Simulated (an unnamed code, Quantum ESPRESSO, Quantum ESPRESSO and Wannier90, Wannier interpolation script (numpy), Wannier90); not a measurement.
# 1T MoClI monolayer: intrinsic Hall effects

Aim: the intrinsic anomalous Hall and Nernst conductivities of 1T MoClI monolayer, and how far they are converged.

Program: Quantum ESPRESSO and Wannier90. Level of theory: PBE with U = 1 eV on Mo, plane waves, spinors with spin–orbit coupling; Wannier interpolation. Results are calculated unless marked as measured.

Most raw output is cut from this account.

## (1) Starting point

The cell holds 3 atoms: 1 Mo, 1 Cl and 1 I. Cell: a = 3.766 Å, b = 3.766 Å, c = 16.130 Å, α = 90.0°, β = 90.0°, γ = 120.0°. own sheet built from covalent radii, 13 A of vacuum; start for a relaxation. Vacuum lies along c.

 

## (2) Coarse relaxation

The built sheet is only a guess, so atoms and in-plane cell are relaxed first, cheaply: no spin–orbit coupling and a coarse mesh. The height of the cell is held.

input.yaml

```yaml
crystal:
  lattice:
    - [3.76614, 0.0, 0.0]
    - [-1.88307, 3.261573, 0.0]
    - [0.0, 0.0, 16.13]
  atoms:
    - { symbol: Mo, position: [0.0, 0.0, 0.5128934], spin: 2.0 }
    - { symbol: Cl, position: [0.33333333, 0.66666667, 0.59047898] }
    - { symbol: I, position: [0.66666667, 0.33333333, 0.39662762] }
magnetization:
  spin_polarized: true
kpoints:
  mp_grid: { grid: [5, 5, 1] }
scf:
  occupations: { method: fermi_dirac, width: 0.05 }
  max_iter: 100
hamiltonian:
  xc: pbe
  hubbard: { sites: [{ species: Mo, l: d, u_eff: 1.0 }] }
relax:
  adjacent_minimum: "off"
  f_tol: 0.05
  max_steps: 40
  cell: { fix: [c, alpha, beta] }
```

On the command line:

```console
$ dft run input.yaml --threads 4 --pin off --max-ram 10240MiB --backend cpu --events-out ev --progress --plain --runs-dir out
```

Wall time 8.9 s (4 threads of Arm Neoverse V2, shared host); peak memory 0.54 GiB; 31 s of CPU time.

The steps of the relaxation:

```tsv
step	energy less that of the first step (eV)	largest force component (eV/Å)	pressure (GPa)	volume (Å³)
1	0.0000	0.8027	-0.24	198.13
2	-0.0448	0.2457	0.49	197.52
3	-0.0377	0.3660	-0.51	201.06
4	-0.0533	0.0321	0.00	200.64
5*	-0.0534	0.0321	0.00	200.64
```

Relaxation steps marked * repeat the geometry before them on a plane-wave basis chosen anew for their cell, so energy and pressure can jump there. Relaxation step 3 was tried and not accepted.

The run keeps the 6 symmetry operations that it works with, so distortions that break them were not tested.

```tsv
cell as run	before	after	change
a (Å)	3.766	3.790	+0.6 %
b (Å)	3.766	3.790	+0.6 %
```

The atoms that moved most (Å, along periodic axes as changes of fractional coordinates times the final cell, across vacuum about the mean position):

```tsv
atom	dx	dy	dz	length
Mo1	0.000	0.000	-0.086	0.086
I3	0.000	0.000	0.071	0.071
Cl2	0.000	0.000	0.015	0.015
```

Final coordinates:

```xyz
3
Lattice="3.7899 0.0000 0.0000 -1.8949 3.2821 0.0000 0.0000 0.0000 16.1300" Properties=species:S:1:pos:R:3
Mo    0.0000    0.0000    8.1873
Cl    0.0000    2.1881    9.5393
I     1.8949    1.0940    6.4683
```

## (3) Relaxation

A finer mesh and a tighter force limit carry the relaxation on; a new start also renews the basis for the changed cell.

input.yaml, the sections that differ from step 2:

```yaml
crystal:
  lattice:
    - [3.7898524006, 0.0, 0.0]
    - [-1.8949262003, 3.2821084555, 0.0]
    - [0.0, 0.0, 16.13]
  atoms:
    - { symbol: Mo, position: [0.0, 0.0, 0.5075826819], spin: 2.0 }
    - { symbol: Cl, position: [0.3333333333, 0.6666666667, 0.591404127] }
    - { symbol: I, position: [0.6666666667, 0.3333333333, 0.4010131911] }
kpoints:
  mp_grid: { grid: [7, 7, 1] }
relax:
  adjacent_minimum: "off"
  f_tol: 0.01
  max_steps: 60
  cell: { fix: [c, alpha, beta] }
# magnetization, scf, hamiltonian: as in step 2
```

The job ended after 14 s (4 threads; peak memory 0.55 GiB).

Step by step:

```tsv
step	energy less that of the first step (eV)	largest force component (eV/Å)	pressure (GPa)	volume (Å³)
1	0.0000	0.1103	0.05	200.64
2	-0.0018	0.0482	0.14	202.28
3	0.0006	0.1644	-0.20	203.98
4	-0.0023	0.0130	0.01	203.24
5	-0.0023	0.0048	0.00	203.49
6*	-0.0024	0.0048	0.00	203.49
```

Relaxation steps marked * repeat the geometry before them on a plane-wave basis chosen anew for their cell, so energy and pressure can jump there. Relaxation step 3 was tried and not accepted.

Forces are held to the 6 operations that the run works with; a distortion that breaks them can't arise in this run.

```tsv
cell as run	before	after	change
a (Å)	3.790	3.817	+0.7 %
b (Å)	3.790	3.817	+0.7 %
```

The atoms that moved most (Å, along periodic axes as changes of fractional coordinates times the final cell, across vacuum about the mean position):

```tsv
atom	dx	dy	dz	length
I3	0.000	0.000	0.023	0.023
Cl2	0.000	0.000	-0.012	0.012
Mo1	0.000	0.000	-0.011	0.011
```

The relaxed structure:

```xyz
3
Lattice="3.8167 0.0000 0.0000 -1.9084 3.3054 0.0000 0.0000 0.0000 16.1300" Properties=species:S:1:pos:R:3
Mo    0.0000    0.0000    8.1763
Cl    0.0000    2.2036    9.5271
I     1.9084    1.1018    6.4916
```

The relaxations use PAW potentials, the runs below norm-conserving ones.

## (4) The state with spin–orbit coupling

Without spin–orbit coupling the anomalous Hall conductivity of a collinear magnet vanishes, so the run uses two-component states. It also sets the energy scale for the windows of the Wannier step. With the coupling on, the direction of the moments lowers the symmetry and decides which components may be finite.

Starting order: parallel moments, majority spin along (0.00, 0.00, 1.00).

scf.in

```
&control
  calculation = 'scf', prefix = 'w', outdir = './tmp', pseudo_dir = './pseudo'
/
&system
  ibrav = 0, nat = 3, ntyp = 3
  ecutwfc = 68
  occupations = 'smearing', smearing = 'fd', degauss = 0.003675
  nbnd = 39
  noncolin = .true., lspinorb = .true.
  starting_magnetization(1) = 0.214, angle1(1) = 0.0000, angle2(1) = 0.0000
/
&electrons
  conv_thr = 1e-09, mixing_beta = 0.4, mixing_mode = 'plain', electron_maxstep = 100
/
CELL_PARAMETERS angstrom
 3.81672410 0.00000000 0.00000000
 -1.90836205 3.30538003 -0.00000000
 0.00000000 -0.00000000 16.13000000
ATOMIC_SPECIES
 Mo 1.0 Mo.upf
 Cl 1.0 Cl.upf
 I 1.0 I.upf
ATOMIC_POSITIONS crystal
 Mo -0.00000000 -0.00000000 0.50690202
 Cl 0.33333333 0.66666667 0.59064569
 I 0.66666667 0.33333333 0.40245229
K_POINTS automatic
 6 6 1 0 0 0
HUBBARD ortho-atomic
 U Mo-4d 1.0
```

On the command line:

```console
$ OMP_NUM_THREADS=1 mpirun -n 4 pw.x -nk 4 -in scf.in > scf.out
```

This step gave:

| Property | Result |
| --- | --- |
| Fermi energy | 1.239 eV |
| magnetization | 0, 0, 2 μB |
| absolute magnetization | 2.07 μB |

Spin moment in the sphere by atom:

```tsv
atom	x (μB)	y (μB)	z (μB)	size
Mo1	0.00	0.00	1.51	1.51
Cl2	0.00	0.00	0.02	0.02
I3	0.00	0.00	0.00	0.00
```

The run ends ferromagnetic, in the typed pattern.

## (5) States along a path

A path that lies mostly off the mesh serves as the test of the interpolation.

bands.in

```
&control
  calculation = 'bands', prefix = 'w', outdir = './tmp', pseudo_dir = './pseudo', verbosity = 'low'
/
&system
  ibrav = 0, nat = 3, ntyp = 3
  ecutwfc = 68
  occupations = 'smearing', smearing = 'fd', degauss = 0.003675
  nbnd = 39
  noncolin = .true., lspinorb = .true.
  starting_magnetization(1) = 0.214, angle1(1) = 0.0000, angle2(1) = 0.0000
/
&electrons
  conv_thr = 1e-09, mixing_beta = 0.4, mixing_mode = 'plain', electron_maxstep = 100, diago_full_acc = .true.
/
CELL_PARAMETERS angstrom
 3.81672410 0.00000000 0.00000000
 -1.90836205 3.30538003 -0.00000000
 0.00000000 -0.00000000 16.13000000
ATOMIC_SPECIES
 Mo 1.0 Mo.upf
 Cl 1.0 Cl.upf
 I 1.0 I.upf
ATOMIC_POSITIONS crystal
 Mo -0.00000000 -0.00000000 0.50690202
 Cl 0.33333333 0.66666667 0.59064569
 I 0.66666667 0.33333333 0.40245229
K_POINTS crystal_b
4
 0.00000000 0.00000000 0.00000000 10
 0.50000000 0.00000000 0.00000000 10
 0.33333333 0.33333333 0.00000000 10
 0.00000000 0.00000000 0.00000000 10
HUBBARD ortho-atomic
 U Mo-4d 1.0
```

On the command line:

```console
$ OMP_NUM_THREADS=1 mpirun -n 4 pw.x -nk 4 -in bands.in > bands.out
```

## (6) States on the Wannier mesh

This interface needs every point of a uniform mesh, without symmetry, and many empty states for the outer window.

nscf.in

```
&control
  calculation = 'nscf', prefix = 'w', outdir = './tmp', pseudo_dir = './pseudo', verbosity = 'low'
/
&system
  ibrav = 0, nat = 3, ntyp = 3
  ecutwfc = 68
  occupations = 'smearing', smearing = 'fd', degauss = 0.003675
  nbnd = 102
  noncolin = .true., lspinorb = .true.
  starting_magnetization(1) = 0.214, angle1(1) = 0.0000, angle2(1) = 0.0000
  nosym = .true., noinv = .true.
/
&electrons
  conv_thr = 1e-09, mixing_beta = 0.4, mixing_mode = 'plain', electron_maxstep = 100, diago_full_acc = .true.
/
CELL_PARAMETERS angstrom
 3.81672410 0.00000000 0.00000000
 -1.90836205 3.30538003 -0.00000000
 0.00000000 -0.00000000 16.13000000
ATOMIC_SPECIES
 Mo 1.0 Mo.upf
 Cl 1.0 Cl.upf
 I 1.0 I.upf
ATOMIC_POSITIONS crystal
 Mo -0.00000000 -0.00000000 0.50690202
 Cl 0.33333333 0.66666667 0.59064569
 I 0.66666667 0.33333333 0.40245229
K_POINTS crystal
16
 0.0000000000 0.0000000000 0.0000000000 0.06250000
 0.0000000000 0.2500000000 0.0000000000 0.06250000
 0.0000000000 0.5000000000 0.0000000000 0.06250000
 ... (the rest of the uniform mesh)
HUBBARD ortho-atomic
 U Mo-4d 1.0
```

On the command line:

```console
$ OMP_NUM_THREADS=1 mpirun -n 4 pw.x -nk 4 -in nscf.in > nscf.out
```

## (7) Overlaps, projections and spin matrices

Overlaps between neighbouring points give spreads and the position operator; the spin matrices serve the spin current.

pw2wan.in

```
&inputpp
  outdir = './tmp', prefix = 'w', seedname = 'w'
  write_mmn = .true., write_amn = .true., write_spn = .true., spn_formatted = .true.
/
```

On the command line:

```console
$ OMP_NUM_THREADS=1 mpirun -n 4 pw2wannier90.x -in pw2wan.in > pw2wannier90.out
```

## (8) Subspace and localisation

Wannier90 first disentangles the subspace, then fixes the gauge.

w.win

```
num_wann = 28
num_bands = 94
exclude_bands = 1-8
dis_win_max = 18.09
dis_froz_max = 3.42
dis_num_iter = 200
dis_conv_tol = 1e-7
dis_mix_ratio = 0.8
num_iter = 200
conv_tol = 1e-6
conv_window = 4
num_print_cycles = 50
guiding_centres = true
spinors = true
spn_formatted = true
write_u_matrices = true
begin projections
f=-0.000000,-0.000000,0.506902:s;d
f=0.333333,0.666667,0.590646:s;p
f=0.666667,0.333333,0.402452:s;p
end projections
begin unit_cell_cart
ang
 3.81672410 0.00000000 0.00000000
 -1.90836205 3.30538003 -0.00000000
 0.00000000 -0.00000000 16.13000000
end unit_cell_cart
begin atoms_frac
Mo -0.00000000 -0.00000000 0.50690202
Cl 0.33333333 0.66666667 0.59064569
I 0.66666667 0.33333333 0.40245229
end atoms_frac
mp_grid = 4 4 1
begin kpoints
 0.0000000000 0.0000000000 0.0000000000
 0.0000000000 0.2500000000 0.0000000000
 0.0000000000 0.5000000000 0.0000000000
 ... (the rest of the uniform mesh)
end kpoints
```

On the command line:

```console
$ OMP_NUM_THREADS=1 mpirun -n 4 wannier90.x w > wannier90.out
```

Wannier90's subspace iteration was stopped at its cap, which is common practice; the check of the interpolation is the first test of the model.

Read from the output:

```yaml
gauge_invariant_spread: 33.80 Å²
diagonal_spread: 0.07978 Å²
off_diagonal_spread: 5.307 Å²
total_spread: 39.19 Å²
```

## (9) Check of the interpolation

Before any sum the model is held against the path.

w.win

```
(the same file with)
geninterp = true
```

On the command line:

```console
$ OMP_NUM_THREADS=1 postw90.x w > geninterp.out
```

Wannier model against the run's bands. Electronic bands along the path, in eV, zero at the Fermi level; # counts the bands kept:

```tsv
point	#11	#12	#13	#14	#15	#16	#17	#18
Γ	-2.08	-2.04	-1.71	-0.44	-0.35	0.26	1.08	1.30
halfway	-2.24	-1.40	-1.17	-0.57	0.45	0.66	0.79	1.13
M	-2.48	-1.26	-1.10	-0.85	0.94	1.20	1.33	1.66
halfway	-2.02	-1.28	-1.16	-0.28	0.76	0.83	1.12	1.48
K	-1.77	-1.36	-1.18	0.34	0.58	0.61	0.76	1.43
halfway	-1.99	-1.54	-1.05	-0.16	0.22	0.73	0.94	1.09
Γ	-2.08	-2.04	-1.71	-0.44	-0.35	0.26	1.08	1.30
```

The same for DFT:

```tsv
point	#11	#12	#13	#14	#15	#16	#17	#18
Γ	-2.08	-2.04	-1.71	-0.44	-0.35	0.26	1.08	1.30
M	-2.48	-1.26	-1.10	-0.85	0.94	1.20	1.33	1.66
K	-1.75	-1.35	-1.14	0.33	0.57	0.68	0.80	1.44
Γ	-2.08	-2.04	-1.71	-0.44	-0.35	0.26	1.08	1.30
```

Numbers from this step:

| Item | Value |
| --- | --- |
| miss along the path near the Fermi energy, r.m.s. | 0.0195 eV |
| miss along the path near the Fermi energy, largest | 0.0908 eV |

## (10) Hall conductivity by postw90

postw90 sums the same curvature point by point at zero temperature, here on a coarse mesh as a check of size and sign.

w.win

```
(the same file with)
berry = true
berry_task = ahc
berry_kmesh = 48 48 1
berry_curv_adpt_kmesh = 3
berry_curv_adpt_kmesh_thresh = 50
fermi_energy_min = 0.2393
fermi_energy_max = 2.2393
fermi_energy_step = 0.1
```

On the command line:

```console
$ OMP_NUM_THREADS=1 mpirun -n 4 postw90.x w > ahc.out
```

T = 0 K, mesh [48, 48, 1]. The anomalous Hall conductivity, xy by shift of the Fermi energy, zero at the Fermi energy typed for the model:

```tsv
shift of the Fermi energy (eV)	anomalous Hall conductivity, xy (e²/h)
-1.000	0
-0.900	0
-0.800	-0.002
-0.700	-0.006
-0.600	-0.01
-0.500	-0.011
-0.400	-0.149
-0.300	-0.298
-0.200	-0.138
-0.100	-0.335
0.000	-0.277
0.100	-0.261
0.200	-0.325
0.300	-0.456
0.400	-0.604
0.500	-0.704
0.600	-1.18
0.700	-0.448
0.800	-0.227
0.900	-0.704
1.000	-1.40
```

The scan is centred on the Fermi energy typed for the model. At zero temperature and on this coarse mesh it is a rough check: at zero shift it gives -0.277 against -0.322 from the script's dense sum.

## (11) Interpolation on dense meshes

Now the model is summed over the zone. Several meshes show the convergence; the finer ones use the symmetry of the state to skip equivalent points.

A script takes Wannier90's subspace and gauge as they are, with no iterations of its own, and reads the exact spin matrices. Pairs of states closer than 0.02 eV are damped in the spin and orbital sums (the key broadening serves the optics alone). Meshes are rounded to multiples of the Wannier mesh, and the results are averaged over the point group, which imposes its zeros and equalities. The cell holds 16.1 Å along the normal, vacuum included. Logs give S/cm of that cell; tables and results give the sheet's conductance, and components with a current or field along the normal have no meaning. The axis is that of the majority spin, which the programs print as a positive magnetization.

berry.in

```
seed = w
model = wannier90
reduce_mesh = true
fermi_energy = 1.23927
temperature = 300
threads = 4
electrons = 20
moments = -0.000 0.000 1.514  0.000 -0.000 0.023  0.000 -0.000 -0.001
meshes = 48 48 1  104 104 1  160 160 1
outer_window = -16.23 18.09
frozen_window = -16.23 3.42
broadening = 0.2
plane = -0.5 -0.5 -0.0  1 0 0  0 1 0
plane_points = 61
node_window = 0.2
node_mesh = 14
```

On the command line:

```console
$ python berry.py berry.in
```

Elapsed: 6.4 s, on 4 threads; peak memory 0.14 GiB; 17 s of CPU time.

The model follows the run's bands within 1.5 eV of the Fermi energy to 20 meV r.m.s. and 91 meV at worst, inside the 50 and 400 meV that were set as limits.

On the meshes from coarse to fine the Hall conductance at 300 K reads -0.338, -0.321 and -0.322 e²/h. The last step changes it by under 1 %, so at the Fermi energy the sum has settled for this model.

On the meshes from coarse to fine the spin Hall component z:xy at 300 K reads -0.170, -0.166 and -0.166 (hbar/e) e²/h. The last step changes it by under 1 %, so at the Fermi energy the sum has settled for this model.

T = 300 K, mesh [160, 160, 1]. The anomalous Hall conductivity, xy by shift of the Fermi energy, zero at the neutral filling:

shift of the Fermi energy (eV), anomalous Hall conductivity, xy (e²/h) and a bar from the least value:
```
    -1.50       0.25 ###########################
    -1.35       0.51 ##############################
    -1.20       0.15 #########################
    -1.05       0.17 ##########################
    -0.95       0.01 ########################
    -0.80       0.00 ########################
    -0.65      -0.01 #######################
    -0.50      -0.02 #######################
    -0.35      -0.26 ####################
    -0.20      -0.19 #####################
    -0.05      -0.40 ###################
     0.00      -0.32 ###################
     0.05      -0.28 ####################
     0.20      -0.34 ###################
     0.35      -0.55 #################
     0.50      -0.83 #############
     0.65      -0.97 ###########
     0.80      -0.15 ######################
     0.95      -1.19 #########
     1.05      -1.87 
     1.20      -0.40 ##################
     1.35       0.06 ########################
     1.50       0.51 ##############################
```

T = 300 K, mesh [160, 160, 1]. The anomalous Nernst conductivity, xy by shift of the Fermi energy, zero at the neutral filling:

```tsv
shift of the Fermi energy (eV)	anomalous Nernst conductivity, xy (nA/K)
-1.50	-0.371
-1.40	-0.466
-1.30	1.04
-1.20	-1.05
-1.10	0.986
-1.00	0.41
-0.90	0.023
-0.80	0.01
-0.65	0.01
-0.55	0.034
-0.45	0.455
-0.35	0.129
-0.25	-0.116
-0.15	0.669
-0.05	-0.294
0.00	-0.339
0.05	-0.142
0.15	0.189
0.25	0.398
0.35	0.348
0.45	0.636
0.55	0.842
0.65	-2.21
0.80	1.35
0.90	1.97
1.00	1.91
1.10	-2.79
1.20	-2.29
1.30	-0.613
1.40	-1.36
1.50	-0.302
```

(Continued in part 2 of 2.)

[Logs and program files are shortened in this print: banners, set-up blocks, solver, clock and traceback lines can be left out without a mark of their own.]

[Logs are printed without paths, hosts, clocks, repeated set-up lines and the standing remarks that a program may print on its own settings, such as how far it seeks lower states.]

[Hosts, paths, dates, database ids (printed as entryN), source tags and the programs' standing remarks are cut or masked in the printed files.]

[Where a cell is said to come from a database of computed structures, the database is the Materials Project.]

[Lattice constants of own cells that a recipe calls measured were typed without a cited source.]

[This study's Quantum ESPRESSO runs used version 7.5.]
